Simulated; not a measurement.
# Generalised stacking fault on (112) of a Nb-Li solid solution (54 atoms): cheaper and dearer calculations compared, part 2 of 2

One fixed geometry of generalised stacking fault on (112) of a Nb-Li solid solution (54 atoms) is solved on a ladder of settings. A setting counts as converged where the r.m.s. difference of forces stays under 1 % of the r.m.s. force.

Kohn-Sham DFT, PBE, PAW (set soft_2), plane waves.

The cell: 30 Nb and 24 Li. The cell is under 6 Å thick along one periodic direction. The host structure and its lattice constant were typed by rule, without a check against the phase diagram.

So far. Step 10 (Own harder PAW set (780 eV)): Forces differ from the reference by 0.14 meV/Å r.m.s., 0.028 % of their size. It took 87 s and 12 cycles; the reference's time can't be set against it, since the two runs asked for unlike analyses. Step 11 (Other settings): Forces differ from the reference by 0.58 meV/Å r.m.s., 0.12 % of their size. It took 2.4 min and 19 cycles; the reference's time can't be set against it, since the two runs asked for unlike analyses.

## 13. What the reference run shows (continued)

Electrostatic potential energy in the ca plane at fractional y = 0.000, with atoms of Nb and Li within 0.2 Å of it. With pseudopotentials it is smooth inside the atoms' cores, unlike the true potential.

Values in eV, 13 rows by 16 columns, each cell a mean:
```
  9   8   8   6 -49 -31   9   6  11   5 -12   5 -36 -47   7   9
  8 -16 -17   9  -2   1   8 -17   6   9   6  10 -31 -48   6   6
  9 -44 -53   6   4   8  10  -6   7  -6 -30   6   3  -3  10 -12
 11 -17 -28   4 -36 -16  11  10  11 -22 -68  -3   6   5  11   0
 11   8   6   5 -58 -36   7  -2   8  -3 -32   2 -23 -32   9  10
  9  -3  -3   9 -16  -8  -3 -54  -9  10   6   9 -38 -56   5  -2
  9 -39 -47   7   7   8  -3 -62 -16   2 -11   8  -5 -16   4 -47
 10 -31 -43   4 -18  -3   8 -10   3 -19 -63  -2   8   7   7 -46
 11   4   0   3 -60 -32  10   9  10 -10 -52  -2 -11 -17   9  -2
 10  10  10   8 -35 -19   9  -1   9   8   0   7 -39 -57   6   6
 10   1   0  11   5   6   8 -19   4   7   1   9 -16 -32   4 -31
 11  -5 -10   9  -4   3  11   3   8 -13 -49   2   8   6   6 -57
 11   8   7   5 -51 -27  10  11  11 -17 -65  -4   0  -1   9 -18
```
Columns run along c (16.0 Å, from fractional 0.37 to 1.00 of the cell; values clipped at the 3rd and 97th percentile), rows up along a (8.8 Å). Atoms in or near the plane, at fractional coordinates: Nb at (0.99, 0.45), Nb at (0.99, 0.11), Li at (0.99, 0.78), Nb at (0.44, 0.79), Nb at (0.44, 0.46), Li at (0.44, 0.12), Nb at (0.55, 0.66), Nb at (0.55, 0.32), Nb at (0.55, 0.99), Nb at (0.66, 0.52), Li at (0.66, 0.19), Li at (0.66, 0.85), Nb at (0.77, 0.72), Nb at (0.77, 0.38) and more.

Valence density in the ca plane at fractional y = 0.000, with atoms of Nb and Li within 0.2 Å of it. It is the smooth field of the valence electrons, not physical close to the nuclei.

Values in e/Å³, 13 rows by 16 columns, each cell a mean:
```
0.1 0.1 0.2 0.3 3.4 2.2 0.1 0.1 0.1 0.3 1.1 0.4 2.6 3.3 0.2 0.2
0.1 1.3 1.4 0.2 0.7 0.5 0.1 3.6 0.2 0.2 0.3 0.2 2.3 3.3 0.2 0.1
0.2 3.1 3.6 0.3 0.4 0.2 0.1 1.2 0.1 0.8 2.2 0.3 0.4 0.6 0.1 2.7
0.1 1.4 2.0 0.4 2.6 1.3 0.1 0.1 0.1 1.7 4.6 0.7 0.3 0.3 0.1 0.7
0.1 0.2 0.3 0.4 3.9 2.6 0.3 0.5 0.2 0.7 2.4 0.4 1.9 2.3 0.2 0.1
0.1 0.6 0.7 0.2 1.3 1.0 0.7 3.8 1.0 0.2 0.3 0.2 2.7 3.8 0.3 0.6
0.1 2.8 3.2 0.3 0.3 0.2 0.7 4.3 1.5 0.5 1.0 0.2 0.8 1.4 0.3 3.3
0.1 2.2 3.1 0.4 1.5 0.7 0.2 0.9 0.4 1.6 4.3 0.6 0.3 0.3 0.3 3.2
0.1 0.3 0.5 0.4 4.1 2.4 0.2 0.1 0.1 1.0 3.7 0.6 1.1 1.4 0.2 0.6
0.1 0.1 0.1 0.2 2.5 1.6 0.1 0.6 0.1 0.2 0.5 0.3 2.9 3.8 0.3 0.3
0.1 0.5 0.7 0.1 0.3 0.3 0.1 4.0 0.3 0.2 0.5 0.2 1.4 2.4 0.4 2.3
0.0 1.4 2.4 0.1 0.7 0.4 0.1 0.2 0.1 1.2 3.5 0.4 0.2 0.3 0.3 3.8
0.1 0.1 0.2 0.3 3.5 2.0 0.1 0.1 0.1 1.4 4.5 0.7 0.5 0.6 0.2 1.5
```
Columns run along c (16.0 Å, from fractional 0.37 to 1.00 of the cell), rows up along a (8.8 Å). Atoms in or near the plane, at fractional coordinates: Nb at (0.99, 0.45), Nb at (0.99, 0.11), Li at (0.99, 0.78), Nb at (0.44, 0.79), Nb at (0.44, 0.46), Li at (0.44, 0.12), Nb at (0.55, 0.66), Nb at (0.55, 0.32), Nb at (0.55, 0.99), Nb at (0.66, 0.52), Li at (0.66, 0.19), Li at (0.66, 0.85), Nb at (0.77, 0.72), Nb at (0.77, 0.38) and more.

Within 0.4 eV of the Fermi level the largest share is Nb d (88 % of the projected weight).

## 14. Distances and neighbours

These statistics describe the geometry on which the runs were made.

Density 4.61 g/cm³, 19.72 Å³ an atom.

Pair distribution functions g(r), in bins of 0.2 Å:

```tsv
r (Å)	total	Nb-Nb	Nb-Li	Li-Li
2.80	0.25	0.34	0.29	0.00
3.00	6.85	6.55	7.10	6.65
3.20	0.18	0.19	0.12	0.30
3.40	3.79	4.09	3.37	4.36
3.60	0.14	0.15	0.09	0.23
3.80	0.00	0.00	0.00	0.00
4.00	0.04	0.11	0.00	0.00
4.20	0.17	0.22	0.14	0.17
4.40	0.00	0.00	0.00	0.00
4.60	0.00	0.00	0.00	0.00
4.80	3.71	4.53	2.68	5.02
5.00	0.26	0.15	0.40	0.11
5.20	0.00	0.00	0.00	0.00
5.40	0.18	0.20	0.16	0.20
5.60	5.29	5.11	5.53	5.02
5.80	1.78	1.81	1.74	1.84
6.00	0.20	0.19	0.18	0.25
6.20	0.00	0.00	0.00	0.00
6.40	0.30	0.37	0.23	0.36
6.60	0.08	0.13	0.06	0.07
6.80	0.94	0.84	1.07	0.80
7.00	0.11	0.15	0.05	0.18
7.20	0.00	0.00	0.00	0.00
7.40	3.15	3.11	3.18	3.15
7.60	2.97	2.91	3.00	2.96
7.80	0.14	0.16	0.14	0.15
```

Local excerpt of 9 atoms (numbers count through the whole input) about Nb23, which bears the longest force; x, y, z are measured from there.

```tsv
atom	x	y	z	distance (Å)	Fx	Fy	Fz (eV/Å)
Nb23	0.00	0.00	0.00	0.00	1.65	0.08	1.77
Li20	-0.99	-2.36	-1.40	2.92	0.02	-0.07	0.15
Nb26	0.97	-2.38	1.39	2.93	0.22	0.00	0.21
Nb22	2.94	0.02	-0.02	2.94	-1.32	-0.02	1.56
Nb29	-0.99	0.01	2.77	2.94	0.71	0.03	-0.34
Li17	0.97	0.01	-2.78	2.95	0.22	0.02	0.01
Nb26	0.97	2.42	1.39	2.95	0.22	0.00	0.21
Li24	-2.96	0.01	-0.01	2.96	-0.04	0.01	0.24
Li20	-0.99	2.44	-1.40	2.98	0.02	-0.07	0.15
```

## 15. Summary of results

* free energy per atom: -2619.4991 eV/atom
* density: 4.606 g/cm³
* pressure: -10.23 GPa
* r.m.s. force component: 0.4855 eV/Å
* wall time of the 10 DFT runs: 9.3 min

**Reading.** No finished run tests a higher cutoff or a denser k-mesh on its own, so convergence there is open, and in a cell without a clear gap sampling can be the largest error. Of the numerical variants, support functions high (0.021 %) and support functions low (0.21 %) stay within 1 % of the reference; cutoff 250 eV (4.1 %) and Γ point alone (130 %) lie over 1 %. Among the changes of functional, dispersion, potentials or spin set against this reference that can be judged, functional LDA moves the forces most, by 96 meV/Å r.m.s. (20 %). Left aside here: hamiltonian.pseudopotentials.kind = "nc" and scf.lower_state_search = "standard" (0.58 meV/Å). At 54 atoms the fastest of the runs at a preset level, support functions low, takes roughly 2.0 times the time of plane waves (whose run also made extra analyses, so the like-for-like ratio is larger), in 16 SCF cycles against 9. Differences between support functions and plane waves include what basis error the plane-wave run still has.

140 levels are partly filled, by over 2 % (on the run's k-points), as in a metal.

What to keep in mind: The geometry was built by rule, was displaced at random and isn't relaxed at this level: its force components are 0.49 eV/Å r.m.s. The pressure of -10 GPa means that a free cell would contract at this level.

Wall times in the study that this comes from, which may hold more runs than are used here (Li4Nb5, 54 atoms), all on 8 threads of Intel Xeon Platinum 8488C (Sapphire Rapids), shared host:

| run | level | k-mesh | cutoff | wall time |
| --- | --- | --- | --- | --- |
| SCF and DOS | PBE | 2×4×1 | 420 eV | 27 s |
| SCF | PBE, low-accuracy support functions | 2×4×1 | 420 eV | 56 s |
| SCF and DOS | RPBE | 2×4×1 | 420 eV | 26 s |
| SCF and DOS | PBE+D4 | 2×4×1 | 420 eV | 25 s |
| SCF | PBE, high-accuracy support functions | 2×4×1 | 420 eV | 2.5 min |
| SCF and DOS | LDA | 2×4×1 | 420 eV | 25 s |
| SCF and DOS (altered settings) | PBE | 1×1×1 | 420 eV | 3.8 s |
| SCF and DOS (altered settings) | PBE | 2×4×1 | 250 eV | 13 s |
| SCF and DOS | PBE | 2×4×1 | 780 eV | 87 s |
| SCF and DOS | PBE | 2×4×1 | 1115.7 eV | 2.4 min |

[Logs are printed without paths, hosts, clocks, repeated set-up lines and the standing remarks that a program may print on its own settings, such as how far it seeks lower states.]

[Hosts, paths, dates, database ids (printed as entryN), source tags and the programs' standing remarks are cut or masked in the printed files.]
